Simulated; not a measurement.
# Ba on Al(111): change of the work function, part 3 of 5

Wanted: Δφ(θ) for Ba/Al(111), starting from the bridge site.

Plane-wave DFT, RPBE, built-in PAW (the session's first sound run).

So far, work function, upper face (eV): step 2 (the clean slab) 3.97; step 3 (65 atoms, coverage 0.0625 ML, cell 4x4) 2.40.

### Step 4. Adsorbate added, k-mesh 4×4×1, coverage 0.111 ML

System of this step: Ba/Al(111). The cell holds 37 atoms: 36 Al and 1 Ba. Cell: a = 8.591 Å, b = 8.591 Å, c = 28.242 Å, α = 90.0°, β = 90.0°, γ = 60.0°. Vacuum lies along c.

Another coverage, to see how the dipoles act on each other as their distance changes.

input.yaml reads:

```yaml
crystal:
  lattice:
    - [8.5913473915, 0.0, 0.0]
    - [4.2956736957, 7.4403250937, 0.0]
    - [0.0, 0.0, 28.2418316933]
  atoms:
    - { symbol: Al, position: [0.0, 0.0, 0.318676214] }
    - { symbol: Al, position: [0.1111111111, 0.1111111111, 0.401470723] }
    - { symbol: Al, position: [0.2222222222, 0.2222222222, 0.4834944578] }
    - { symbol: Al, position: [0.0, 0.0, 0.5671542797] }
    - { symbol: Al, position: [0.0, 0.3333333333, 0.318676214] }
    - { symbol: Al, position: [0.1111111111, 0.4444444444, 0.401470723] }
    - { symbol: Al, position: [0.2222222222, 0.5555555556, 0.4834944578] }
    - { symbol: Al, position: [0.0, 0.3333333333, 0.5671542797] }
    - { symbol: Al, position: [0.0, 0.6666666667, 0.318676214] }
    - { symbol: Al, position: [0.1111111111, 0.7777777778, 0.401470723] }
    - { symbol: Al, position: [0.2222222222, 0.8888888889, 0.4834944578] }
    - { symbol: Al, position: [0.0, 0.6666666667, 0.5671542797] }
    - { symbol: Al, position: [0.3333333333, 0.0, 0.318676214] }
    - { symbol: Al, position: [0.4444444444, 0.1111111111, 0.401470723] }
    - { symbol: Al, position: [0.5555555556, 0.2222222222, 0.4834944578] }
    - { symbol: Al, position: [0.3333333333, 0.0, 0.5671542797] }
    - { symbol: Al, position: [0.3333333333, 0.3333333333, 0.318676214] }
    - { symbol: Al, position: [0.4444444444, 0.4444444444, 0.401470723] }
    - { symbol: Al, position: [0.5555555556, 0.5555555556, 0.4834944578] }
    - { symbol: Al, position: [0.3333333333, 0.3333333333, 0.5671542797] }
    - { symbol: Al, position: [0.3333333333, 0.6666666667, 0.318676214] }
    - { symbol: Al, position: [0.4444444444, 0.7777777778, 0.401470723] }
    - { symbol: Al, position: [0.5555555556, 0.8888888889, 0.4834944578] }
    - { symbol: Al, position: [0.3333333333, 0.6666666667, 0.5671542797] }
    - { symbol: Al, position: [0.6666666667, 0.0, 0.318676214] }
    - { symbol: Al, position: [0.7777777778, 0.1111111111, 0.401470723] }
    - { symbol: Al, position: [0.8888888889, 0.2222222222, 0.4834944578] }
    - { symbol: Al, position: [0.6666666667, 0.0, 0.5671542797] }
    - { symbol: Al, position: [0.6666666667, 0.3333333333, 0.318676214] }
    - { symbol: Al, position: [0.7777777778, 0.4444444444, 0.401470723] }
    - { symbol: Al, position: [0.8888888889, 0.5555555556, 0.4834944578] }
    - { symbol: Al, position: [0.6666666667, 0.3333333333, 0.5671542797] }
    - { symbol: Al, position: [0.6666666667, 0.6666666667, 0.318676214] }
    - { symbol: Al, position: [0.7777777778, 0.7777777778, 0.401470723] }
    - { symbol: Al, position: [0.8888888889, 0.8888888889, 0.4834944578] }
    - { symbol: Al, position: [0.6666666667, 0.6666666667, 0.5671542797] }
    - { symbol: Ba, position: [0.1666666667, 0.0, 0.681323786] }
kpoints:
  mp_grid: { grid: [4, 4, 1] }
hamiltonian:
  xc: rpbe
scf:
  occupations: { method: fermi_dirac, width: 0.1 }
  convergence: { dr2_threshold: 1.0e-08 }
efield:
  axis: 3
  dipole_correction: true
  ramp_position: 0.97
  ramp_width: 0.06
relax:
  f_tol: 0.02
  max_steps: 60
  constraints:
    - { sites: [0, 1, 4, 5, 8, 9, 12, 13, 16, 17, 20, 21, 24, 25, 28, 29, 32, 33] }
output:
  bader: true
  write_potential: true
  write_density: true
  volumetric_format: npy
```

Launch:

```sh
$ dft run input.yaml --threads 4 --pin off --max-ram 6144MiB --backend cpu --events-out ev --progress --plain --runs-dir out
```

Numbers of over 12 decimals in the logs are rounded to 6 here.

The log of the run:

```text
[...]
Crystal: 37 atoms, lattice volume = 1805.286 Å³
Basis set: ecut = 420 eV, 35309 PW (Γ), exchange–correlation on 120×120×384 points (8 copies of the dense FFT grid, shifted against one another)
Bands: 96, of which v1, the nominal top of the filled ones, is band 59 counted from 1 (58 counted from 0)
Symmetry: 2 space group operations
[...]
k-points: 7 of 16 (time reversal used)
[...]
SCF iter   1: F=—  HF=-25409.798317 eV  |F-HF|=—  |Δ(HF+E_count)|=         —  Δρ=3.12e-3  dr2=7.37e0  ethr=1.77e-3  p=0.917 e·Å  D=9.19e-2 V/Å  ΔV_dip=-2.60 eV  dr2_dipole=4.91e0  V_vac-E_F(+/−)=1.32/3.92 eV  ⟨swp⟩=19.7  Hψ=7170  notcnv=0  defer=3
[...]
SCF iter  11: F=-25409.487484 eV  HF=-25409.487484 eV  |F-HF|=1.02e-9  |Δ(HF+E_count)|=   6.62e-9  Δρ=1.95e-7  dr2=2.03e-9  ethr=8.47e-12  p=0.688 e·Å  D=6.90e-2 V/Å  ΔV_dip=-1.95 eV  dr2_dipole=5.41e-14  V_vac-E_F(+/−)=2.02/3.97 eV  ⟨swp⟩=10.3  Hψ=4513  notcnv=0
SCF 1 converged in 11 iterations: F = -25409.487484 eV  dr2 = 2.03e-9
[...]
relax step   1: F+E_penalty+E_count = -25409.48748410 eV  Δ(F+E_penalty+E_count) = +0.000e0 eV  max|allowed force component| = 1.065e0 eV/Å  Δτ_max = 0.0000 Å  (11 SCF iters, accepted)
[...]
SCF iter   9: F=-25409.675175 eV  HF=-25409.675175 eV  |F-HF|=7.39e-10  |Δ(HF+E_count)|=   1.51e-8  Δρ=1.36e-7  dr2=1.31e-9  ethr=1.49e-12  p=0.735 e·Å  D=7.37e-2 V/Å  ΔV_dip=-2.08 eV  dr2_dipole=8.15e-12  V_vac-E_F(+/−)=1.89/3.98 eV  ⟨swp⟩=10.6  Hψ=4371  notcnv=0
SCF 2 converged in 9 iterations: F = -25409.675175 eV  dr2 = 1.31e-9
[...]
relax step   2: F+E_penalty+E_count = -25409.67517515 eV  Δ(F+E_penalty+E_count) = -1.877e-1 eV  max|allowed force component| = 8.423e-1 eV/Å  Δτ_max = 0.1949 Å  (9 SCF iters, accepted)
SCF iter   1: F=—  HF=-25409.829462 eV  |F-HF|=—  |Δ(HF+E_count)|=         —  Δρ=1.44e-3  dr2=2.57e-1  ethr=9.00e-4  p=0.735 e·Å  D=7.37e-2 V/Å  ΔV_dip=-2.08 eV  dr2_dipole=4.70e-2  V_vac-E_F(+/−)=1.91/3.99 eV  ⟨swp⟩=7.4  Hψ=2427  notcnv=0
[...]
SCF iter   9: F=-25409.802029 eV  HF=-25409.802029 eV  |F-HF|=6.08e-10  |Δ(HF+E_count)|=   6.97e-9  Δρ=1.23e-7  dr2=4.90e-10  ethr=8.47e-12  p=0.771 e·Å  D=7.73e-2 V/Å  ΔV_dip=-2.18 eV  dr2_dipole=2.70e-11  V_vac-E_F(+/−)=1.80/3.99 eV  ⟨swp⟩=10.3  Hψ=4058  notcnv=0
SCF 3 converged in 9 iterations: F = -25409.802029 eV  dr2 = 4.90e-10
relax step   3: F+E_penalty+E_count = -25409.80202918 eV  Δ(F+E_penalty+E_count) = -1.269e-1 eV  max|allowed force component| = 2.076e-1 eV/Å  Δτ_max = 0.1949 Å  (9 SCF iters, accepted)
[...]
relax step   4: F+E_penalty+E_count = -25409.83872157 eV  Δ(F+E_penalty+E_count) = -3.669e-2 eV  max|allowed force component| = 1.979e-1 eV/Å  Δτ_max = 0.1945 Å  (8 SCF iters, accepted)
[...]
relax step   5: F+E_penalty+E_count = -25409.84685385 eV  Δ(F+E_penalty+E_count) = -8.132e-3 eV  max|allowed force component| = 1.068e-1 eV/Å  Δτ_max = 0.2000 Å  (8 SCF iters, accepted)
[...]
relax step   6: F+E_penalty+E_count = -25409.84944635 eV  Δ(F+E_penalty+E_count) = -2.593e-3 eV  max|allowed force component| = 7.432e-3 eV/Å  Δτ_max = 0.0425 Å  (7 SCF iters, accepted)
[...]
relax step   7: F+E_penalty+E_count = -25409.84959141 eV  Δ(F+E_penalty+E_count) = -1.451e-4 eV  max|allowed force component| = 3.279e-3 eV/Å  Δτ_max = 0.0246 Å  (7 SCF iters, accepted)
SCF iter   1: F=—  HF=-25409.849561 eV  |F-HF|=—  |Δ(HF+E_count)|=         —  Δρ=1.57e-4  dr2=8.95e-4  ethr=6.69e-6  p=0.774 e·Å  D=7.76e-2 V/Å  ΔV_dip=-2.19 eV  dr2_dipole=7.01e-5  V_vac-E_F(+/−)=1.80/3.99 eV  ⟨swp⟩=4.0  Hψ=1884  notcnv=0  defer=3
[...]
SCF iter   7: F=-25409.849654 eV  HF=-25409.849654 eV  |F-HF|=2.77e-9  |Δ(HF+E_count)|=   5.31e-8  Δρ=2.25e-7  dr2=3.28e-9  ethr=8.47e-12  p=0.774 e·Å  D=7.76e-2 V/Å  ΔV_dip=-2.19 eV  dr2_dipole=1.36e-11  V_vac-E_F(+/−)=1.80/3.99 eV  ⟨swp⟩=11.4  Hψ=4489  notcnv=0
SCF 8 converged in 7 iterations: F = -25409.849654 eV  dr2 = 3.28e-9
relax step   8: F+E_penalty+E_count = -25409.84965382 eV  Δ(F+E_penalty+E_count) = -6.241e-5 eV  max|allowed force component| = 1.680e-3 eV/Å  Δτ_max = 0.0290 Å  (7 SCF iters, accepted)
[...]
WARN: The output density's exchange-correlation potential varies sharply where the density is thin. Do not read a vacuum level from v_tot or v_xc, or from such a field of the output density. On a cell that repeats whose density bears no net charge and no dipole along the vacuum's axis use v_es (v_loc + v_h of the components); under efield.dipole_correction with no amplitude use v_es + v_field, which holds any externa [...]
SCF converged after 7 iterations
Free energy (F): -25409.849654 eV
[...]
Internal energy: -25409.300374 eV  (E = F + TS)
E sigma→0 (E₀):  -25409.575014 eV
Entropy (-TS):   -0.549279 eV (-14.845 meV/atom)
Fermi energy:    1.064849 eV
Dipole field:    D = 0.077616 V/Å  (p = 0.774346 e·Å, saw-weighted, corrected)
Work function:   Φ+ = 1.7994 eV   Φ− = 3.9914 eV
[...]
--- Forces (eV/Å), atoms counted from 1 ---
  atom   1  Al     0.01787402    -0.00427584    -0.08100085
  atom   2  Al    -0.00000000     0.00234357     0.04201780
  atom   3  Al    -0.00083925     0.00007940    -0.00026523
  atom   4  Al    -0.00029701     0.00000559     0.00041382
  atom   5  Al     0.00000000    -0.00768227    -0.06616119
  atom   6  Al    -0.01878915     0.03569527     0.09437174
  atom   7  Al    -0.00048796     0.00018528    -0.00051842
  atom   8  Al    -0.00000000     0.00163761    -0.00118161
  atom   9  Al     0.00200629     0.00861992    -0.08391901
  atom  10  Al    -0.01125898    -0.02422566     0.05292496
  atom  11  Al     0.00000000    -0.00031135    -0.00029702
  atom  12  Al    -0.00018712     0.00017098     0.00086667
  atom  13  Al    -0.01787402    -0.00427584    -0.08100085
  atom  14  Al    -0.02854325     0.00794747     0.10611176
  atom  15  Al     0.00000000    -0.00026370    -0.00065889
  atom  16  Al     0.00029701     0.00000559     0.00041382
  atom  17  Al    -0.00303312    -0.00771561    -0.08229446
  atom  18  Al    -0.00000000     0.02930242     0.12106092
  atom  19  Al     0.00048796     0.00018528    -0.00051842
  atom  20  Al     0.00054272     0.00040922    -0.00097237
  atom  21  Al    -0.00000000     0.01585283    -0.07536467
  atom  22  Al     0.01125898    -0.02422566     0.05292496
  atom  23  Al    -0.00018398    -0.00036500    -0.00045345
  atom  24  Al    -0.00000000     0.00000880    -0.00075993
  atom  25  Al    -0.00000000     0.00110756    -0.07326511
  atom  26  Al     0.02854325     0.00794747     0.10611176
  atom  27  Al     0.00083925     0.00007940    -0.00026523
  atom  28  Al    -0.00000000     0.00032005    -0.00077597
  atom  29  Al     0.00303312    -0.00771561    -0.08229446
  atom  30  Al     0.01878915     0.03569527     0.09437174
  atom  31  Al    -0.00000000     0.00001168     0.00086301
  atom  32  Al    -0.00054272     0.00040922    -0.00097237
  atom  33  Al    -0.00200629     0.00861992    -0.08391901
  atom  34  Al     0.00000000    -0.07471773     0.04233267
  atom  35  Al     0.00018398    -0.00036500    -0.00045345
  atom  36  Al     0.00018712     0.00017098     0.00086667
  atom  37  Ba     0.00000000    -0.00064660     0.00167992
  max |Σ_I F_I| component: 2.49e-5 eV/Å
--- Band table (eV; the first three rows and the last of 7) ---
  k-point 0: bands = [... 55 lower, 0.4415, 0.6639, 0.6865, 0.7011, 0.7316, 0.7341, 0.7590, 1.3024, ... 33 higher]
  k-point 1: bands = [... 55 lower, 0.7134, 0.7143, 0.8373, 0.8399, 0.8691, 0.9178, 0.9389, 1.3944, ... 33 higher]
  k-point 2: bands = [... 55 lower, 0.8916, 0.9307, 1.0611, 1.1612, 1.2801, 1.3173, 1.3513, 1.7679, ... 33 higher]
  k-point 6: bands = [... 55 lower, 0.7385, 1.1308, 1.1642, 1.2359, 1.2930, 1.3306, 1.3846, 1.4095, ... 33 higher]
--- Relaxed structure (8 steps of the walk, 8 accepted, 0 SCFs on fresh bases) ---
  F+E_penalty+E_count = -25409.84965382 eV   max|allowed force component| = 1.680e-3 eV/Å
  atoms:
    - { symbol: Al, position: [1.6666657356025487e-11, 0.0, 0.318676] }
    - { symbol: Al, position: [0.111111, 0.111111, 0.401471] }
    - { symbol: Al, position: [0.220035, 0.225592, 0.483740] }
    - { symbol: Al, position: [-0.00707442, 0.000467831, 0.562428] }
    - { symbol: Al, position: [1.666666804567285e-11, 0.3333333333, 0.318676] }
    - { symbol: Al, position: [0.111111, 0.444444, 0.401471] }
    - { symbol: Al, position: [0.221465, 0.556186, 0.484712] }
    - { symbol: Al, position: [0.00286276, 0.327608, 0.572281] }
    - { symbol: Al, position: [-3.333328058019447e-11, 0.6666666667, 0.318676] }
    - { symbol: Al, position: [0.111111, 0.7777777778, 0.401471] }
    - { symbol: Al, position: [0.222851, 0.887631, 0.482249] }
    - { symbol: Al, position: [0.000482353, 0.664398, 0.569861] }
    - { symbol: Al, position: [0.333333, 0, 0.318676] }
    - { symbol: Al, position: [0.444444, 0.111111, 0.401471] }
    - { symbol: Al, position: [0.555323, 0.222688, 0.483649] }
    - { symbol: Al, position: [0.339940, 0.000467831, 0.562428] }
    - { symbol: Al, position: [0.333333, 0.3333333333, 0.318676] }
    - { symbol: Al, position: [0.444444, 0.444444, 0.401471] }
    - { symbol: Al, position: [0.555682, 0.556186, 0.484712] }
    - { symbol: Al, position: [0.334116, 0.332862, 0.568342] }
    - { symbol: Al, position: [0.333333, 0.6666666667, 0.318676] }
    - { symbol: Al, position: [0.444444, 0.7777777778, 0.401471] }
    - { symbol: Al, position: [0.559087, 0.886358, 0.483320] }
    - { symbol: Al, position: [0.334147, 0.665039, 0.568897] }
    - { symbol: Al, position: [0.666667, 0, 0.318676] }
    - { symbol: Al, position: [0.777778, 0.111111, 0.401471] }
    - { symbol: Al, position: [0.887706, 0.225592, 0.483740] }
    - { symbol: Al, position: [0.667236, -0.00113845, 0.567908] }
    - { symbol: Al, position: [0.666667, 0.3333333333, 0.318676] }
    - { symbol: Al, position: [0.777778, 0.444444, 0.401471] }
    - { symbol: Al, position: [0.889672, 0.553989, 0.485126] }
    - { symbol: Al, position: [0.666356, 0.332862, 0.568342] }
    - { symbol: Al, position: [0.666667, 0.6666666667, 0.318676] }
    - { symbol: Al, position: [0.777778, 0.777778, 0.401471] }
    - { symbol: Al, position: [0.887889, 0.886358, 0.483320] }
    - { symbol: Al, position: [0.668453, 0.664398, 0.569861] }
    - { symbol: Ba, position: [0.187479, -0.041625, 0.662487] }
--- Bader charges: 37 sites ---
  site symbol  charge [e]  shift [e]
     0     Al      0.0198     0.0000
     1     Al     -0.0240     0.0000
     2     Al     -0.0188     0.0000
     3     Al     -0.2046     0.0001
     4     Al      0.0224     0.0000
     5     Al     -0.0204     0.0000
     6     Al     -0.0200     0.0000
     7     Al     -0.0789     0.0000
     8     Al      0.0209     0.0000
     9     Al     -0.0204     0.0000
    10     Al     -0.0100     0.0000
    11     Al     -0.0355     0.0000
    12     Al      0.0198     0.0000
    13     Al     -0.0272     0.0000
    14     Al     -0.0247     0.0000
    15     Al     -0.2046     0.0001
    16     Al      0.0238     0.0000
    17     Al     -0.0267     0.0000
    18     Al     -0.0200     0.0000
    19     Al     -0.0318     0.0000
    20     Al      0.0241     0.0000
    21     Al     -0.0205     0.0000
    22     Al     -0.0103     0.0000
    23     Al     -0.1305     0.0000
    24     Al      0.0315     0.0000
    25     Al     -0.0272     0.0000
    26     Al     -0.0188     0.0000
    27     Al     -0.0451     0.0001
    28     Al      0.0238     0.0000
    29     Al     -0.0204     0.0000
    30     Al     -0.0406     0.0000
    31     Al     -0.0319     0.0000
    32     Al      0.0210     0.0000
    33     Al     -0.0224     0.0000
    34     Al     -0.0103     0.0000
    35     Al     -0.0355     0.0000
    36     Ba      0.9741     0.0000
  estimated error of the sums over rays = 3.4e-4 e
```

It took 6.1 min on 4 threads of Arm Neoverse V1, shared host; peak memory 3.6 GiB; 24 min of CPU time.

The steps of the relaxation:

```tsv
step	energy less that of the first step (eV)	largest force component (eV/Å)
1	0.0000	1.0646
2	-0.1877	0.8423
3	-0.3145	0.2076
4	-0.3512	0.1979
5	-0.3594	0.1068
6	-0.3620	0.0074
7	-0.3621	0.0033
8	-0.3622	0.0017
```

Forces are held to the 2 operations that the run works with; a distortion that breaks them can't arise in this run.

The atoms that moved most (Å):

```tsv
atom	dx	dy	dz	length
Ba37	0.000	-0.310	-0.532	0.616
Al8	0.000	-0.043	0.145	0.151
Al4	-0.059	0.003	-0.133	0.146
Al16	0.059	0.003	-0.133	0.146
Al36	0.006	-0.017	0.076	0.078
Al12	-0.006	-0.017	0.076	0.078
Al24	0.000	-0.012	0.049	0.051
Al31	0.000	-0.012	0.046	0.048
```

The relaxed structure:

```xyz
37
Lattice="8.5913 0.0000 0.0000 4.2957 7.4403 0.0000 0.0000 0.0000 28.2418" Properties=species:S:1:pos:R:3
Al    0.0000    0.0000    9.0000
Al    1.4319    0.8267   11.3383
Al    2.8595    1.6785   13.6617
Al   -0.0588    0.0035   15.8840
Al    1.4319    2.4801    9.0000
Al    2.8638    3.3068   11.3383
Al    4.2919    4.1382   13.6892
Al    1.4319    2.4375   16.1623
Al    2.8638    4.9602    9.0000
Al    4.2957    5.7869   11.3383
Al    5.7276    6.6043   13.6196
Al    2.8582    4.9433   16.0939
Al    2.8638    0.0000    9.0000
Al    4.2957    0.8267   11.3383
Al    5.7276    1.6569   13.6591
Al    2.9226    0.0035   15.8840
Al    4.2957    2.4801    9.0000
Al    5.7276    3.3068   11.3383
Al    7.1633    4.1382   13.6892
Al    4.3004    2.4766   16.0510
Al    5.7276    4.9602    9.0000
Al    7.1595    5.7869   11.3383
Al    8.6108    6.5948   13.6498
Al    5.7276    4.9481   16.0667
Al    5.7276    0.0000    9.0000
Al    7.1595    0.8267   11.3383
Al    8.5957    1.6785   13.6617
Al    5.7276   -0.0085   16.0388
Al    7.1595    2.4801    9.0000
Al    8.5913    3.3068   11.3383
Al   10.0232    4.1219   13.7009
Al    7.1548    2.4766   16.0510
Al    8.5913    4.9602    9.0000
Al   10.0232    5.7869   11.3383
Al   11.4357    6.5948   13.6498
Al    8.5969    4.9433   16.0939
Ba    1.4319   -0.3097   18.7098
```

This step gave:

| Property | Result |
| --- | --- |
| energy at zero smearing | -25409.5750 eV |
| work function, upper face | 1.799 eV |
| work function, lower face | 3.991 eV |
| dipole along the normal | 0.7743 e·Å |
| step between the vacuum levels | -2.192 eV |

The relaxation took 8 steps and lowered the energy by 0.36 eV; the largest force on the free atoms ends at 0.0017 eV/Å.

The covered face has 1.80 eV, -2.17 eV against the clean one; the bare back face has moved by +0.02 eV, a measure of how thin the slab is.

(Continued in part 4 of 5.)

[Logs are printed without paths, hosts, clocks, repeated set-up lines and the standing remarks that a program may print on its own settings, such as how far it seeks lower states.]

[Hosts, paths, dates, database ids (printed as entryN), source tags and the programs' standing remarks are cut or masked in the printed files.]

[Maps of the electrostatic potential energy from the program leave out the sawtooth potential of an applied field or a dipole correction, so their vacuum need not be flat; planar profiles and work functions include it.]
